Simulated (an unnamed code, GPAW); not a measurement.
# BaS (110), 5 units: simulated STM images, part 3 of 4

Aim: Tersoff-Hamann images of BaS (110), 5 units at several biases.

GPAW 26.7.0 and the unnamed code; unnamed-code plane waves; layer without images along its normal, relaxation of atoms and in-plane cell (the session's first sound run).

So far, upper work function (eV): step 3 (the slab's potential) 2.84.

### Step 4. A second plane-wave code

A second program with its own datasets checks the number independently.

This step: unnamed-code plane waves; slab in vacuum with a dipole correction (unnamed code).

input.yaml reads:

```yaml
crystal:
  lattice:
    - [4.6868703644, 0.0, 0.0]
    - [0.0, 6.2293981199, 0.0]
    - [0.0, 0.0, 41.8736493234]
  atoms:
    - { symbol: Ba, position: [0.5, 0.5, 0.2184388599] }
    - { symbol: S, position: [0.5, 0.0, 0.2183672711] }
    - { symbol: Ba, position: [0.0, 0.0, 0.2672834214] }
    - { symbol: S, position: [0.0, 0.5, 0.267051071] }
    - { symbol: Ba, position: [0.5, 0.5, 0.3228381703] }
    - { symbol: S, position: [0.5, 0.0, 0.3228381703] }
    - { symbol: Ba, position: [0.0, 0.0, 0.3783929192] }
    - { symbol: S, position: [0.0, 0.5, 0.3786252696] }
    - { symbol: Ba, position: [0.5, 0.5, 0.4272374807] }
    - { symbol: S, position: [0.5, 0.0, 0.4273090695] }
kpoints:
  mp_grid: { grid: [6, 5, 1] }
hamiltonian:
  xc: pbe
scf:
  occupations: { method: fermi_dirac, width: 0.05 }
efield:
  axis: 3
  dipole_correction: true
  ramp_width: 0.05
output:
  forces: true
  band_densities: [{ e_range: [-1.0, 0] }, { e_range: [0, 1.0] }]
  write_potential: true
  write_density: true
  volumetric_format: npy
```

The run is started by

```console
$ dft run input.yaml --threads 4 --pin off --max-ram 8192MiB --backend cpu --events-out ev --progress --plain --runs-dir out
```

Numbers of over 12 decimals in the logs are rounded to 6 here.

The log of the run:

```text
[...]
Crystal: 10 atoms, lattice volume = 1222.559 Å³
Basis set: ecut = 420 eV, 23853 PW (Γ), exchange–correlation on 64×90×576 points (8 copies of the dense FFT grid, shifted against one another)
Bands: 50, of which v1, the nominal top of the filled ones, is band 40 counted from 1 (39 counted from 0)
Symmetry: 4 space group operations
k-points: 12 of 30
[...]
SCF iter   1: F=—  HF=-34277.028141 eV  |F-HF|=—  |Δ(HF+E_count)|=         —  Δρ=6.70e-4  dr2=1.85e-2  ethr=1.77e-3  p=0.000 e·Å  D=4.30e-9 V/Å  ΔV_dip=-0.00 eV  dr2_dipole=6.78e-10  V_vac-E_F(+/−)=2.91/2.91 eV  ⟨swp⟩=20.9  Hψ=5148  notcnv=0  defer=2
efield: sawtooth ramp at fractional position 0.7978 (placed from the atoms, in the widest stretch of the axis that holds none; the zero of the levels goes with the place), width 0.0500; the density the first Hamiltonian is built on has a dipole p = 0.000 e·Å; the dipole correction subtracts the counter field D = 4.30e-9 V/Å, which shifts the + side's vacuum level by -0.00 eV against the − side's; the planar-averaged density in the ramp window peaks in size at 8.0e-8 e/Å³
[...]
SCF iter   2: F=—  HF=-34277.027454 eV  |F-HF|=—  |Δ(HF+E_count)|=   6.88e-4  Δρ=3.04e-4  dr2=1.64e-3  ethr=2.31e-5  p=-0.000 e·Å  D=-4.33e-6 V/Å  ΔV_dip=0.00 eV  dr2_dipole=1.14e-9  V_vac-E_F(+/−)=2.85/2.85 eV  ⟨swp⟩=2.8  Hψ=1194  notcnv=0  defer=29
[...]
SCF iter   7: F=-34277.029356 eV  HF=-34277.029355 eV  |F-HF|=6.14e-8  |Δ(HF+E_count)|=   3.14e-7  Δρ=1.63e-6  dr2=3.34e-8  ethr=1.25e-10  p=0.000 e·Å  D=1.33e-7 V/Å  ΔV_dip=-0.00 eV  dr2_dipole=1.93e-12  V_vac-E_F(+/−)=2.83/2.83 eV  ⟨swp⟩=25.4  Hψ=5598  notcnv=0
SCF 1 converged in 7 iterations: F = -34277.029356 eV  dr2 = 3.34e-8
[...]
WARN: The input density's exchange-correlation potential varies sharply where the density is thin. Do not read a vacuum level from v_tot or v_xc, or from such a field of the output density. On a cell that repeats whose density bears no net charge and no dipole along the vacuum's axis use v_es (v_loc + v_h of the components); under efield.dipole_correction with no amplitude use v_es + v_field, which holds any external [...]
SCF converged after 7 iterations
Free energy (F): -34277.029356 eV
[...]
Internal energy: -34277.029355 eV  (E = F + TS)
E sigma→0 (E₀):  -34277.029356 eV
Fermi energy:    -0.127150 eV
Dipole field:    D = -0.000001 V/Å  (p = -0.000004 e·Å, saw-weighted, corrected)
Work function:   Φ+ = 2.8330 eV   Φ− = 2.8329 eV
Levels:          The Fermi level and band energies are counted from a zero that moves with the ramp; work functions are not
[...]
--- Forces (eV/Å), atoms counted from 1 ---
  atom   1  Ba     0.00000000     0.00000000    -0.00013535
  atom   2  S      0.00000000     0.00000000     0.00046593
  atom   3  Ba     0.00000000     0.00000000     0.00062966
  atom   4  S      0.00000000     0.00000000     0.00026290
  atom   5  Ba     0.00000000     0.00000000    -0.00000157
  atom   6  S      0.00000000     0.00000000     0.00000146
  atom   7  Ba     0.00000000     0.00000000    -0.00063181
  atom   8  S      0.00000000     0.00000000    -0.00025924
  atom   9  Ba     0.00000000     0.00000000     0.00013396
  atom  10  S      0.00000000     0.00000000    -0.00046358
  max |Σ_I F_I| component: 2.37e-6 eV/Å
--- Band table (eV; the first three rows and the last of 12) ---
  k-point 0: bands = [... 36 lower, -1.2824, -1.2732, -1.2654, -1.1379, 0.8291, 1.0987, 1.3448, 1.8672, ... 6 higher]
  k-point 1: bands = [... 36 lower, -1.7331, -1.4066, -1.3133, -1.1939, 0.8992, 1.2204, 1.4278, 1.9050, ... 6 higher]
  k-point 2: bands = [... 36 lower, -1.8050, -1.4839, -1.3901, -1.2758, 1.0470, 1.4256, 1.5938, 1.9889, ... 6 higher]
  k-point 11: bands = [... 36 lower, -1.8109, -1.6495, -1.5034, -1.4949, 2.0193, 2.0747, 2.3261, 2.4355, ... 6 higher]
--- Band densities, each state counted as filled ---
  window                                       electrons  max residual (eV)  cut levels
  e_range: [-1, 0]                              0.133333             1.5e-9           0
  e_range: [0, 1]                               0.133333             2.8e-4           0
```

Elapsed: 21 s, on 4 threads of Intel Xeon 6975P-C (Granite Rapids), shared host; peak memory 2 GiB; 79 s of CPU time.

This step gave:

| Property | Result |
| --- | --- |
| symmetry operations | 4 |
| gap on the k-mesh | 1.952 eV |
| upper work function | 2.833 eV |
| lower work function | 2.833 eV |
| dipole along the normal | -4.21e-6 e·Å |
| dipole field | -6.23e-7 V/Å |
| vacuum level above | 2.706 eV |
| vacuum level below | 2.706 eV |
| corrugation e range -1 0 4 | 1.690 Å |
| decay e range -1 0 | 1.004 Å⁻¹ |
| apparent barrier e range -1 0 | 3.839 eV, hbar² kappa² / 2m (holds the in-plane momentum too) |
| decay e range 0 1 | 0.6221 Å⁻¹ |
| apparent barrier e range 0 1 | 1.474 eV, hbar² kappa² / 2m (holds the in-plane momentum too) |

The electrostatic potential energy of an electron (with the applied field's), less the Fermi level, planar mean oscillates, so the rows of the table below give means over windows of 2.18 Å about each position, cut where the curve ends. Its maxima inside the range that stand out by 2 % of the span (Å: eV): 10.2: -1.15, 12.4: 0.170, 14.7: 0.171, 16.9: -1.15. Its minima: 9.2: -6.29, 11.2: -6.31, 13.5: -6.37, 15.8: -6.31, 17.9: -6.29.

The electrostatic potential energy of an electron (with the applied field's), less the Fermi level, planar mean by z; means over each step:

z (Å), electrostatic potential energy of an electron (with the applied field's), less the Fermi level, planar mean (eV) and a bar from the least value:
```
     1.09       2.83 ##############################
     3.27       2.83 ##############################
     5.45       2.82 ##############################
     7.63       1.20 #######################
     9.81      -4.05 
    11.99      -3.13 ####
    14.17      -3.23 ####
    16.35      -3.98 
    18.53      -2.19 ########
    20.71       2.77 ##############################
    22.89       2.83 ##############################
    25.07       2.83 ##############################
    27.25       2.83 ##############################
    29.43       2.83 ##############################
    31.61       2.83 ##############################
    33.79       2.83 ##############################
    35.97       2.83 ##############################
    38.15       2.83 ##############################
    40.33       2.83 ##############################
```

The valence density, planar mean oscillates, so the rows of the table below give means over windows of 1 Å about each position, cut where the curve ends. Its maxima inside the range that stand out by 2 % of the span (Å: e/Å³): 9.3: 0.312, 11.1: 0.314, 13.5: 0.310, 16.0: 0.314, 17.7: 0.312. Its minima: 10.2: 0.188, 12.4: 0.123, 14.7: 0.123, 16.9: 0.188.

Valence density, planar mean against z; means over each step:

```tsv
z (Å)	valence density, planar mean (e/Å³)
4	4.3e-6
5	4.2e-5
6	4.2e-4
7	0.00504
8	0.0859
9	0.294
10	0.233
11	0.300
12	0.197
13	0.249
14	0.255
15	0.192
16	0.301
17	0.231
18	0.297
19	0.0935
20	0.00551
21	4.5e-4
22	4.6e-5
23	4.7e-6
```

E_range_-1_0. Table of planar mean of the window's density by height over the top atom:

height over the top atom (Å), log10 planar mean of the window's density (e/Å³) and a bar from the least value:
```
     1.50       -3.9 ##############################
     1.70       -4.1 #############################
     1.90       -4.3 ############################
     2.10       -4.5 ###########################
     2.30       -4.7 ##########################
     2.50       -4.9 #########################
     2.70       -5.1 ########################
     2.90       -5.2 #######################
     3.10       -5.4 ######################
     3.30       -5.6 #####################
     3.50       -5.8 ####################
     3.70       -5.9 ###################
     3.90       -6.1 ###################
     4.10       -6.3 ##################
     4.30       -6.5 #################
     4.50       -6.6 ################
     4.70       -6.8 ###############
     4.90       -7.0 ##############
     5.10       -7.2 #############
     5.30       -7.3 ############
     5.50       -7.5 ###########
     5.70       -7.7 ##########
     5.90       -7.9 #########
     6.10       -8.0 ########
     6.30       -8.2 #######
     6.50       -8.4 #######
     6.70       -8.6 ######
     6.90       -8.7 #####
     7.10       -8.9 ####
     7.30       -9.1 ###
     7.50       -9.3 ##
     7.70       -9.5 #
     7.90       -9.6
```

Density over a1 and a2. Constant height 4 Å over the top atom, window e_range_-1_0.

Values in units of 1e-6 e/Å³, 12 rows by 16 columns, each cell a mean:
```
0.4 0.4 0.6 0.8 1.0 1.2 1.4 1.6 1.6 1.5 1.3 1.1 0.9 0.7 0.5 0.4
0.3 0.4 0.5 0.7 0.9 1.1 1.3 1.4 1.4 1.3 1.2 1.0 0.8 0.6 0.4 0.4
0.3 0.3 0.4 0.6 0.7 0.9 1.0 1.1 1.1 1.0 0.9 0.8 0.6 0.5 0.4 0.3
0.2 0.3 0.3 0.4 0.5 0.7 0.7 0.8 0.8 0.8 0.7 0.6 0.5 0.4 0.3 0.3
0.2 0.2 0.3 0.3 0.4 0.5 0.6 0.6 0.6 0.6 0.5 0.5 0.4 0.3 0.3 0.2
0.2 0.2 0.2 0.3 0.4 0.4 0.5 0.5 0.5 0.5 0.5 0.4 0.3 0.3 0.2 0.2
0.2 0.2 0.3 0.3 0.4 0.4 0.5 0.5 0.5 0.5 0.5 0.4 0.3 0.3 0.2 0.2
0.2 0.2 0.3 0.4 0.5 0.5 0.6 0.6 0.7 0.6 0.6 0.5 0.4 0.3 0.3 0.2
0.3 0.3 0.4 0.5 0.6 0.7 0.8 0.9 0.9 0.8 0.8 0.7 0.5 0.4 0.3 0.3
0.3 0.4 0.5 0.6 0.8 0.9 1.1 1.1 1.2 1.1 1.0 0.8 0.7 0.5 0.4 0.3
0.3 0.4 0.5 0.7 0.9 1.1 1.3 1.4 1.4 1.4 1.2 1.0 0.8 0.6 0.5 0.4
0.4 0.4 0.6 0.8 1.0 1.3 1.5 1.6 1.6 1.5 1.4 1.1 0.9 0.7 0.5 0.4
```
Columns: a1 from 0 to 0.969; rows upwards: a2 from 0 to 0.978.

Tip height over the top atom over a1 and a2. Constant current at the density 6.444e-07 e/Å^3, window e_range_-1_0.

Ten even steps from '_' (2.72 Å) to '@' (4.40 Å), each cell a mean:
```
++++++**######%%%%@@@@@@@@@@@@@@@@@@@@@@@@@@@@@@%%%%######**++++
++++++****####%%%%%%@@@@@@@@@@@@@@@@@@@@@@@@@@%%%%%%####****++++
==++++****####%%%%%%%%@@@@@@@@@@@@@@@@@@@@@@%%%%%%%%####****++++
====++++****####%%%%%%%%@@@@@@@@@@@@@@@@@@%%%%%%%%####****++++==
======++++**######%%%%%%%%%%@@@@@@@@@@%%%%%%%%%%######**++++====
----====++******######%%%%%%%%%%%%%%%%%%%%%%######******++====--
::----====++******########%%%%%%%%%%%%%%########******++====----
..::::--====++++****##########################****++++====--::::
....::----====++++******##################******++++====----::..
____..::----==++++++**********######**********++++++==----::..__
____..::----====++++**************************++++====----::..__
____..::----====++++**************************++++====----::..__
__....::--====++++**********##########**********++++====--::....
....::--====++++******######################******++++====--::..
::::----==++++******############%%############******++++==----::
------==++++****########%%%%%%%%%%%%%%%%%%########****++++==----
--====++++****######%%%%%%%%%%%%%%%%%%%%%%%%%%######****++++====
====++++****######%%%%%%%%@@@@@@@@@@@@@@%%%%%%%%######****++++==
====++++**######%%%%%%@@@@@@@@@@@@@@@@@@@@@@%%%%%%######**++++==
++++++****####%%%%%%@@@@@@@@@@@@@@@@@@@@@@@@@@%%%%%%####****++++
++++++****####%%%%@@@@@@@@@@@@@@@@@@@@@@@@@@@@@@%%%%####****++++
++++****####%%%%%%@@@@@@@@@@@@@@@@@@@@@@@@@@@@@@%%%%%%####****++
```
Columns: a1 from 0 to 0.969; rows upwards: a2 from 0 to 0.978.

E_range_0_1. Table of planar mean of the window's density by height over the top atom:

```tsv
height over the top atom (Å)	planar mean of the window's density (e/Å³)
1.50	7.0e-5
1.70	5.1e-5
1.90	3.7e-5
2.10	2.8e-5
2.30	2.1e-5
2.70	1.3e-5
2.90	9.8e-6
3.10	7.6e-6
3.30	6.0e-6
3.50	4.7e-6
3.70	3.7e-6
3.90	2.9e-6
4.10	2.3e-6
4.30	1.8e-6
4.50	1.4e-6
4.90	8.1e-7
5.10	6.2e-7
5.30	4.8e-7
5.50	3.7e-7
5.70	2.8e-7
5.90	2.1e-7
6.10	1.6e-7
6.30	1.2e-7
6.50	9.4e-8
6.70	7.1e-8
7.10	4.1e-8
7.30	3.1e-8
7.50	2.4e-8
7.70	1.8e-8
7.90	1.4e-8
```

(Continued in part 4 of 4.)

[Logs are printed without paths, hosts, clocks, repeated set-up lines and the standing remarks that a program may print on its own settings, such as how far it seeks lower states.]

[Hosts, paths, dates, database ids (printed as entryN), source tags and the programs' standing remarks are cut or masked in the printed files.]
